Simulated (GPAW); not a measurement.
# O K-edge XANES of SnO2 (Pnnm), part 2 of 3

What does one-electron theory with a core hole give for the O K edge of SnO2 (Pnnm)?

GPAW 26.7.0; X-ray absorption from dipole matrix elements to empty bands, plane-wave PAW LDA.

So far. Step 2 (Ground state of the crystal): The mesh shows a gap of 0.68 eV, so the hole is first treated in a charged cell, without the excited electron. Step 3 (Spectrum without a core hole, O atom 3): Main maxima below 24 eV (height): 4.3 eV (2.04), 7.3 eV (1.21) and 10.6 eV (2.80). A K edge sees empty p states on the absorber.

## Step 5: Spectrum with FCH, O atom 3

The holes are 6.8 Å apart. In GPAW the data set carries the hole's charge, so charge=0 means a charged cell and charge=-1 a neutral one. The excited electron is left out and a uniform background balances the charge. After the field has converged, empty bands are computed with the density fixed and the dipole matrix elements are summed.

Input file xas.py:

```python
import numpy as np
from ase import Atoms
from ase.parallel import parprint, paropen
from gpaw import GPAW, PW, FermiDirac, Mixer, MixerDif, setup_paths
from gpaw.test import gen
setup_paths.insert(0, '.')
gen('O', name='fch1s', xcname='LDA', corehole=(1, 0, 1), write_xml=True)
from gpaw.mpi import world
world.barrier()

atoms = Atoms('Sn8O16',
    cell=[[-4.788004, 4.866582, 0],
     [-4.788004, -4.866582, 0],
     [4.788004, 0, 6.481796]],
    scaled_positions=[[0, 0, 0],
     [0.5, 0.5, 0],
     [0.25, 0.25, 0.5],
     [0.75, 0.75, 0.5],
     [0.125, 0.625, 0.25],
     [0.625, 0.125, 0.25],
     [0.375, 0.875, 0.75],
     [0.875, 0.375, 0.75],
     [0.9854065, 0.3064485, 0],
     [0.4854065, 0.8064485, 0],
     [0.2354065, 0.5564485, 0.5],
     [0.7354065, 0.0564485, 0.5],
     [0.4314485, 0.6104065, 0.25],
     [0.9314485, 0.1104065, 0.25],
     [0.6814485, 0.8604065, 0.75],
     [0.1814485, 0.3604065, 0.75],
     [0.8185515, 0.6395935, 0.25],
     [0.3185515, 0.1395935, 0.25],
     [0.0685515, 0.8895935, 0.75],
     [0.5685515, 0.3895935, 0.75],
     [0.0145935, 0.6935515, 0],
     [0.5145935, 0.1935515, 0],
     [0.2645935, 0.9435515, 0.5],
     [0.7645935, 0.4435515, 0.5]],
    pbc=True)
atoms.calc = calc = GPAW(legacy_gpaw=True, mode=PW(500), xc='LDA', setups={8: 'fch1s'},
    kpts={'size': (2, 2, 2), 'gamma': True}, occupations=FermiDirac(0.02),
    charge=0, mixer=Mixer(0.1, 5, 50), maxiter=150,
    convergence={'density': 0.0001}, txt='scf.txt')
energy = atoms.get_potential_energy() + calc.get_reference_energy()
ef = calc.get_fermi_level()
out = dict(energy=energy, fermi=ef, forces=atoms.get_forces().tolist())
parprint(f'all-electron energy {energy:.4f} eV, Fermi level {ef:.4f} eV')
ev = np.array([[calc.get_eigenvalues(k, s) for k in range(len(calc.get_ibz_k_points()))] for s in range(calc.get_number_of_spins())])
out['homo'], out['lumo'], out['counts'] = ev[ev < ef].max(), ev[ev > ef].min(), sorted(set((ev < ef).sum((0, 2)).tolist()))
out['filled'] = (ev[:, 0] < ef).sum(1).tolist()

from ase.units import Ha
from gpaw.xas import dipole_matrix_elements
nb = int(calc.get_number_of_electrons() / 2) + 182
top, nb = nb, nb + 8 + nb // 12
nscf = calc.fixed_density(kpts={'size': (3, 3, 3), 'gamma': True}, nbands=nb,
    convergence={'bands': top, 'eigenstates': 1e-5}, maxiter=60, txt='nscf.txt')
cell = atoms.cell.array
ops = [cell.T @ U.T @ np.linalg.inv(cell.T) for U in nscf.wfs.kd.symmetry.op_scc]
filled = [104]  # bands filled in the ground state, by spin
E = np.arange(-6, 34, 0.1)
fwhm = np.interp(E, [4, 25], [0.9, 3.5])
Y, X, zero, highest = 0, 0, 1e9, 1e9
for spin in range(nscf.get_number_of_spins()):
    wfs = nscf.wfs
    A = dipole_matrix_elements(wfs.setups[8])
    eps = np.zeros((wfs.kd.nibzkpts, nb))
    d = np.zeros((3, A.shape[1], wfs.kd.nibzkpts, nb), complex)
    for kpt in wfs.kpt_u:
        if kpt.s == spin and 8 in kpt.P_ani:
            eps[kpt.k] = kpt.eps_n * Ha
            d[:, :, kpt.k] = (kpt.weight * wfs.nspins / 2) ** 0.5 * np.inner(A, kpt.P_ani[8])
    world.sum(eps)
    world.sum(d)
    T = np.einsum('amkn,bmkn->abkn', d, d.conj()).real
    T = sum(np.einsum('ai,ijkn,bj->abkn', R, T, R) for R in ops) / len(ops)
    empty = np.ones_like(eps, bool) & (np.arange(nb) >= filled[spin])
    zero, highest = min(zero, eps[empty].min()), min(highest, eps[:, top - 1].min())
    lines = [(eps, T, empty)] if spin == 0 else lines + [(eps, T, empty)]
for eps, T, empty in lines:
    f = np.einsum('aakn->akn', T).reshape(3, -1)
    x = eps.ravel() - zero
    w = np.interp(x, E, fwhm) / 2.35482
    g = np.exp(-0.5 * ((E[:, None] - x) / w) ** 2) / (w * (2 * np.pi) ** 0.5)
    Y = Y + (f * empty.ravel()) @ g.T
    X = X + (f * ~empty.ravel()) @ g.T
out.update(E=E.round(2).tolist(), xas=Y.tolist(), xes=X.tolist(), zero=zero, valid=highest - zero, nk=len(eps), nb=nb)
for i in range(0, len(E), 10):
    parprint(f'{E[i]:7.2f}', *(f'{v:10.3e}' for v in Y[:, i]))
import json
with paropen('out.json', 'w') as f:
    json.dump(out, f)
```

On the command line:

```
$ OMP_NUM_THREADS=1 mpirun -n 4 gpaw python xas.py
```

Numbers of over 12 decimals in the logs are rounded to 6 here.

The log of the run:

```text
Input parameters:
  convergence: {density: 0.0001}
  kpts: {gamma: True,
         size: (2, 2, 2)}
  maxiter: 150
  mixer: {backend: pulay,
          beta: 0.1,
          method: separate,
          nmaxold: 5,
          weight: 50}
  mode: {ecut: 500.0,
         name: pw}
  occupations: {fixmagmom: False,
                name: fermi-dirac,
                width: 0.02}
  setups: {8: fch1s}

Initialize ...

[... PAW data sets ...]

Reference energy: -1374820.556856  # eV

Spin-paired calculation

[... convergence settings ...]
Symmetries present (total): 2
  [... symmetry matrices ...]

8 k-points: 2 x 2 x 2 Monkhorst-Pack grid + [1/4,1/4,1/4]
6 k-points in the irreducible part of the Brillouin zone
       k-points in crystal coordinates                weights
   0:     0.00000000    0.00000000    0.00000000          1/8
   1:     0.00000000    0.00000000    0.50000000          1/8
   2:     0.00000000    0.50000000    0.50000000          2/8
   3:     0.50000000    0.00000000    0.50000000          2/8
   4:     0.50000000    0.50000000    0.00000000          1/8
   5:     0.50000000    0.50000000    0.50000000          1/8

Wave functions: Plane wave expansion
  Cutoff energy: 500.000 eV
  Number of coefficients (min, max): 7638, 7715
  Pulay-stress correction: 0.000000 eV/Ang^3 (de/decut=0.000000)
  Using FFTW library
  Wavefunction extrapolation:
    Improved wavefunction reuse through dual PAW basis

Occupation numbers: Fermi-Dirac:
  width: 0.0200  # eV

Eigensolver
   Davidson(niter=2)

Densities:
  Coarse grid: 42*42*42 grid
  Fine grid: 84*84*84 grid
  Total Charge: 1.000000

Density mixing:
  Method: separate
  Backend: pulay
  Linear mixing parameter: 0.1
  old densities: 5
  Width of damping distribution: 1.1
  Damping of long wavelength oscillations: 50

[... Hamiltonian set-up ...]
Number of atoms: 24
Number of atomic orbitals: 136
Number of bands in calculation: 129
Number of valence electrons: 208
Bands to converge: occupied

... initialized

Initializing position-dependent things.

Density initialized from atomic densities
Creating initial wave functions:
  129 bands from LCAO basis set

                    SnO
               O       O  O
                 Sn
             Sn  O  O   Sn
           O        OnO
           O  O
               O Sn
             Sn         Sn
        O
              O

Atomic positions and initial magnetic moments

Positions:
   0 Sn     0.000000    0.000000    0.000000    ( 0.0000,  0.0000,  0.0000)
   1 Sn    -4.788004    0.000000    0.000000    ( 0.0000,  0.0000,  0.0000)
   2 Sn     0.000000    0.000000    3.240898    ( 0.0000,  0.0000,  0.0000)
   3 Sn    -4.788004   -0.000000    3.240898    ( 0.0000,  0.0000,  0.0000)
   4 Sn    -2.394002   -2.433291    1.620449    ( 0.0000,  0.0000,  0.0000)
   5 Sn    -2.394002    2.433291    1.620449    ( 0.0000,  0.0000,  0.0000)
   6 Sn    -2.394002   -2.433291    4.861347    ( 0.0000,  0.0000,  0.0000)
[...]
21 O     -3.390601    1.562377    0.000000    ( 0.0000,  0.0000,  0.0000)
  22 O     -3.390601   -3.304205    3.240898    ( 0.0000,  0.0000,  0.0000)
  23 O     -3.390601    1.562377    3.240898    ( 0.0000,  0.0000,  0.0000)

Unit cell:
           periodic     x           y           z      points  spacing
  1. axis:    yes   -4.788004    4.866582    0.000000    42     0.1438
  2. axis:    yes   -4.788004   -4.866582    0.000000    42     0.1438
  3. axis:    yes    4.788004    0.000000    6.481796    42     0.1543

  Lengths:   6.827049   6.827049   8.058453
  Angles:  114.626468 114.626468  90.932632

Effective grid spacing dv^(1/3) = 0.1598

iter:   1  -218.403434
iter:   2  -206.094777   -0.65  -0.92
iter:   3  -192.055248   -0.38  -1.03
iter:   4  -191.901996   -1.48  -1.39
iter:   5  -191.521564   -1.95  -1.53
iter:   6  -191.427093   -2.09  -2.04
iter:   7  -191.333626   -3.00  -2.25
iter:   8  -191.314482   -3.73  -2.44
iter:   9  -191.310084c  -4.10  -2.67
iter:  10  -191.307515c  -4.07  -2.89
iter:  11  -191.307415c  -5.06  -3.40
iter:  12  -191.307352c  -5.77  -3.49
iter:  13  -191.307311c  -6.05  -3.58
iter:  14  -191.307293c  -6.47  -3.72
iter:  15  -191.307269c  -6.65  -3.85
iter:  16  -191.307266c  -7.82c -4.23c

Converged after 16 iterations.

Dipole moment: (-0.015040, 0.409554, -0.000000) |e|*Ang

Energy contributions relative to reference atoms: (reference = -1374820.556856)

Kinetic:       +121.190298
Potential:     -124.365394
External:        +0.000000
XC:            -185.939302
Entropy (-ST):   -0.000000
Local:           -2.192868
SIC:             +0.000000
--------------------------
Free energy:   -191.307266
Extrapolated:  -191.307266

Showing only first 2 kpts
 Kpt  Band  Eigenvalues  Occupancy
  0   102      4.50378    2.00000
  0   103      5.00811    2.00000
  0   104      5.54242    0.00000
  0   105      8.97183    0.00000

  1   102      4.67077    2.00000
  1   103      4.71207    2.00000
  1   104      7.87278    0.00000
[...]
Fermi level: 5.27526

Gap: 0.534 eV
Transition (v -> c):
  (s=0, k=0, n=103, [0.00, 0.00, 0.00]) -> (s=0, k=0, n=104, [0.00, 0.00, 0.00])
No difference between direct/indirect transitions

Forces in eV/Ang:
  0 Sn    1.85808    1.99734    0.00000
  1 Sn   -0.10037   -0.18735    0.00000
  2 Sn    0.15550    0.14358   -0.03212
  3 Sn    0.15550    0.14358    0.03212
  4 Sn   -1.56564   -1.39995    2.57578
  5 Sn   -0.06413   -0.05596   -0.12208
  6 Sn   -0.06413   -0.05596    0.12208
[...]
21 O     0.06569    0.02806    0.00000
 22 O     0.20931    0.03944   -0.03353
 23 O     0.20931    0.03944    0.03353
Scalar-relativistic atomic LDA calculation for O (Oxygen, Z=8)
Core hole in 1s state (1s occupation: 1.0)
300 radial gridpoints.
|------------------------------------------------|
|------------------------------------------------|
[... the atom generator's iteration count ...]

Energy contributions:
-------------------------
Kinetic:      +54.046737
XC:            -5.876031
Potential:   -102.458324
-------------------------
Total:        -54.287618

state      eigenvalue         ekin         rmax
-----------------------------------------------
1s^1.0 :   -21.731873    30.611423        0.127
2s^2.0 :    -1.594915     4.066245        0.801
2p^4.0 :    -1.067100     3.825706        0.682
-----------------------------------------------
(units: Bohr and Hartree)

Generating PAW setup
Kinetic energy of the core from tauc = 30.636371
Cutoffs:
rc(s)=1.300
rc(p)=1.130
rc(d)=1.170
rc(vbar)=1.300
rc(comp)=1.260
rc(nct)=1.300

Kinetic energy of the core states: 30.611423
Charge: 1.0
Core electrons: 1.0
Valence electrons: 6.0
Pseudo-core charge: 0.000198
Shape function alpha=6.299
Pseudo-electron charge 5.280306
state    eigenvalue         norm
--------------------------------
2s(2) :    -1.594915     1.065643
*s    :    -0.594915
2p(4) :    -1.067100     0.787205
*p    :    -0.067100
*d    :     0.000000
--------------------------------

Diagonalizing with gridspacing h=0.050

state   all-electron     PAW
-------------------------------
2s:      -1.594915    -1.596334
2p:      -1.067100    -1.073375
*d:                   -0.060686
*f:                   -0.013559
-------------------------------
<dir> UserWarning: Initial realspace grid (36,36,42) inconsistent with symmetries.
  warnings.warn(
<dir> UserWarning: Using symmetrized grid: (42,42,42).

  warnings.warn('Using symmetrized grid: ({},{},{}).\n'.format(*N_c))
<dir> UserWarning: Initial realspace grid (36,36,42) inconsistent with symmetries.
  warnings.warn(
<dir> UserWarning: Using symmetrized grid: (42,42,42).

  warnings.warn('Using symmetrized grid: ({},{},{}).\n'.format(*N_c))
<dir> UserWarning: Initial realspace grid (36,36,42) inconsistent with symmetries.
  warnings.warn(
<dir> UserWarning: Using symmetrized grid: (42,42,42).

  warnings.warn('Using symmetrized grid: ({},{},{}).\n'.format(*N_c))
<dir> UserWarning: Initial realspace grid (36,36,42) inconsistent with symmetries.
  warnings.warn(
<dir> UserWarning: Using symmetrized grid: (42,42,42).

  warnings.warn('Using symmetrized grid: ({},{},{}).\n'.format(*N_c))
all-electron energy -1375011.8641 eV, Fermi level 5.2753 eV
[...]
31.00  7.673e-05  8.003e-05  6.767e-05
  32.00  7.959e-05  7.831e-05  6.201e-05
  33.00  7.270e-05  7.303e-05  5.064e-05
```

Elapsed: 5.4 min, on 4 MPI ranks of Arm Neoverse V2, shared host; peak memory 0.54 GiB.

The O K spectrum, O atom 3, full core hole (charged cell) (energy from the lowest empty level; intensity scaled to a mean of 1 over the first 20 eV; polarised curves are means over the symmetry-equivalent atoms):

```tsv
E (eV)	isotropic	ε ∥ x	ε ∥ y	ε ∥ z
-2.0	0.00	0.00	0.00	0.00
-1.4	0.00	0.00	0.00	0.00
-0.8	0.00	0.00	0.00	0.00
-0.2	0.00	0.01	0.00	0.00
0.4	0.01	0.01	0.00	0.01
1.0	0.08	0.09	0.07	0.10
1.6	0.19	0.21	0.17	0.18
2.2	0.43	0.40	0.36	0.53
2.8	1.46	1.14	1.11	2.14
3.4	2.70	2.02	2.10	4.00
4.0	2.07	1.30	1.38	3.52
4.6	0.85	0.63	0.67	1.26
5.2	0.73	0.60	0.60	0.98
5.8	0.60	0.58	0.56	0.67
6.4	0.97	0.90	0.85	1.18
7.0	1.63	1.35	1.31	2.23
7.6	1.92	1.69	1.72	2.35
8.2	2.12	2.07	2.12	2.17
8.8	2.43	2.58	2.63	2.06
9.4	2.50	2.83	2.87	1.80
10.0	2.15	2.53	2.55	1.37
10.6	1.72	2.06	2.03	1.08
11.2	1.36	1.57	1.55	0.95
11.8	0.94	1.04	1.03	0.74
12.4	0.60	0.67	0.61	0.51
13.0	0.42	0.49	0.42	0.34
13.6	0.33	0.40	0.36	0.23
14.2	0.29	0.35	0.34	0.18
14.8	0.29	0.34	0.34	0.21
15.4	0.34	0.36	0.36	0.30
16.0	0.41	0.40	0.42	0.41
16.6	0.48	0.44	0.52	0.49
17.2	0.55	0.51	0.63	0.52
17.8	0.61	0.57	0.73	0.53
18.4	0.64	0.63	0.76	0.53
19.0	0.65	0.65	0.75	0.53
19.6	0.65	0.67	0.71	0.56
20.2	0.66	0.70	0.69	0.60
20.8	0.70	0.75	0.69	0.65
21.4	0.74	0.80	0.69	0.73
22.0	0.79	0.84	0.70	0.83
22.6	0.84	0.86	0.70	0.95
23.2	0.88	0.85	0.70	1.09
23.8	0.93	0.85	0.71	1.24
24.4	1.00	0.88	0.75	1.37
25.0	1.06	0.92	0.79	1.47
25.6	1.11	0.96	0.85	1.52
26.2	1.13	0.98	0.90	1.50
26.8	1.11	0.97	0.95	1.42
27.4	1.08	0.94	0.99	1.31
28.0	1.05	0.92	1.03	1.19
28.6	1.05	0.93	1.10	1.12
29.2	1.10	0.99	1.19	1.11
29.8	1.17	1.10	1.28	1.13
30.4	1.25	1.22	1.35	1.16
31.0	1.29	1.33	1.38	1.17
31.6	1.30	1.38	1.38	1.13
```

Main maxima below 24 eV (height): 3.6 eV (2.78) and 9.2 eV (2.52). 

The hole costs E(hole) − E(ground) = 527.24 eV, and the lowest empty level of the hole cell on the spectrum's mesh lies at 5.54 eV, which puts the zero at 532.78 eV. One term is added: -8.83 eV, since the hole is spin-paired here and a spin-polarised one costs that much less in the free atom (computed apart). The photon energy is then 523.95 eV. The functional and the charged cell's background leave an error in such absolute values: in the free atom LDA prices this hole 4.1 eV below PBE (computed apart), and PBE is itself good to a few eV.

## Step 6: Excitation energy, O atom 3

With the excited electron kept in the cell the system stays neutral, and the energy difference is an excitation energy by itself. In a small cell that electron takes up a good share of the lowest empty band, or all of one, which shifts the value from the true onset.

Changed against the first core-hole run: core hole to XCH, with the smearing that suits a partly filled band.

Input file scf.py:

```python
import numpy as np
from ase import Atoms
from ase.parallel import parprint, paropen
from gpaw import GPAW, PW, FermiDirac, Mixer, MixerDif, setup_paths
from gpaw.test import gen
setup_paths.insert(0, '.')
gen('O', name='fch1s', xcname='LDA', corehole=(1, 0, 1), write_xml=True)
from gpaw.mpi import world
world.barrier()

atoms = Atoms('Sn8O16',
    cell=[[-4.788004, 4.866582, 0],
     [-4.788004, -4.866582, 0],
     [4.788004, 0, 6.481796]],
    scaled_positions=[[0, 0, 0],
     [0.5, 0.5, 0],
     [0.25, 0.25, 0.5],
     [0.75, 0.75, 0.5],
     [0.125, 0.625, 0.25],
     [0.625, 0.125, 0.25],
     [0.375, 0.875, 0.75],
     [0.875, 0.375, 0.75],
     [0.9854065, 0.3064485, 0],
     [0.4854065, 0.8064485, 0],
     [0.2354065, 0.5564485, 0.5],
     [0.7354065, 0.0564485, 0.5],
     [0.4314485, 0.6104065, 0.25],
     [0.9314485, 0.1104065, 0.25],
     [0.6814485, 0.8604065, 0.75],
     [0.1814485, 0.3604065, 0.75],
     [0.8185515, 0.6395935, 0.25],
     [0.3185515, 0.1395935, 0.25],
     [0.0685515, 0.8895935, 0.75],
     [0.5685515, 0.3895935, 0.75],
     [0.0145935, 0.6935515, 0],
     [0.5145935, 0.1935515, 0],
     [0.2645935, 0.9435515, 0.5],
     [0.7645935, 0.4435515, 0.5]],
    pbc=True)
atoms.calc = calc = GPAW(legacy_gpaw=True, mode=PW(500), xc='LDA', setups={8: 'fch1s'},
    kpts={'size': (2, 2, 2), 'gamma': True}, occupations=FermiDirac(0.04),
    charge=-1, mixer=Mixer(0.1, 5, 50), maxiter=150,
    convergence={'density': 0.0001}, txt='scf.txt')
energy = atoms.get_potential_energy() + calc.get_reference_energy()
ef = calc.get_fermi_level()
out = dict(energy=energy, fermi=ef, forces=atoms.get_forces().tolist())
parprint(f'all-electron energy {energy:.4f} eV, Fermi level {ef:.4f} eV')
ev = np.array([[calc.get_eigenvalues(k, s) for k in range(len(calc.get_ibz_k_points()))] for s in range(calc.get_number_of_spins())])
out['homo'], out['lumo'], out['counts'] = ev[ev < ef].max(), ev[ev > ef].min(), sorted(set((ev < ef).sum((0, 2)).tolist()))
out['filled'] = (ev[:, 0] < ef).sum(1).tolist()
import json
with paropen('out.json', 'w') as f:
    json.dump(out, f)
```

On the command line:

```
$ OMP_NUM_THREADS=1 mpirun -n 4 gpaw python scf.py
```

The log of the run:

```text
Input parameters:
  charge: -1
  convergence: {density: 0.0001}
  kpts: {gamma: True,
         size: (2, 2, 2)}
  maxiter: 150
  mixer: {backend: pulay,
          beta: 0.1,
          method: separate,
          nmaxold: 5,
          weight: 50}
  mode: {ecut: 500.0,
         name: pw}
  occupations: {fixmagmom: False,
                name: fermi-dirac,
                width: 0.04}
  setups: {8: fch1s}

Initialize ...

[...]
warnings.warn('Using symmetrized grid: ({},{},{}).\n'.format(*N_c))
<dir> UserWarning: Using symmetrized grid: (42,42,42).

  warnings.warn('Using symmetrized grid: ({},{},{}).\n'.format(*N_c))
<dir> UserWarning: Initial realspace grid (36,36,42) inconsistent with symmetries.
  warnings.warn(
<dir> UserWarning: Using symmetrized grid: (42,42,42).

  warnings.warn('Using symmetrized grid: ({},{},{}).\n'.format(*N_c))
all-electron energy -1375004.6333 eV, Fermi level 7.8949 eV
[key lines of the parts left out:]
Converged after 16 iterations.
Dipole moment: (-0.013217, 0.408961, -0.000000) |e|*Ang
Free energy:   -184.092495
Fermi level: 7.89488
```

It took 67 s on 4 MPI ranks; peak memory 0.34 GiB.

The total-energy difference is 534.47 eV. With the free-atom term of -8.83 eV for this edge, the photon energy is 525.64 eV.

(Part 2 of 3 ends here.)

[Banner, clock and machine lines of the logs are left out without a mark of their own.]

[Logs are printed without paths, hosts, clocks, repeated set-up lines and the standing remarks that a program may print on its own settings, such as how far it seeks lower states.]

[Hosts, paths, dates, database ids (printed as entryN), source tags and the programs' standing remarks are cut or masked in the printed files.]

[Lists of maxima count a maximum above −3 eV only where it reaches 4 % of the highest in the window and stands out from its surroundings by 2 % of it (1.5 % where it reaches 55 %); shoulders and weaker maxima are passed over, and of the rest the first, up to two pre-edge ones and the few strongest are named.]
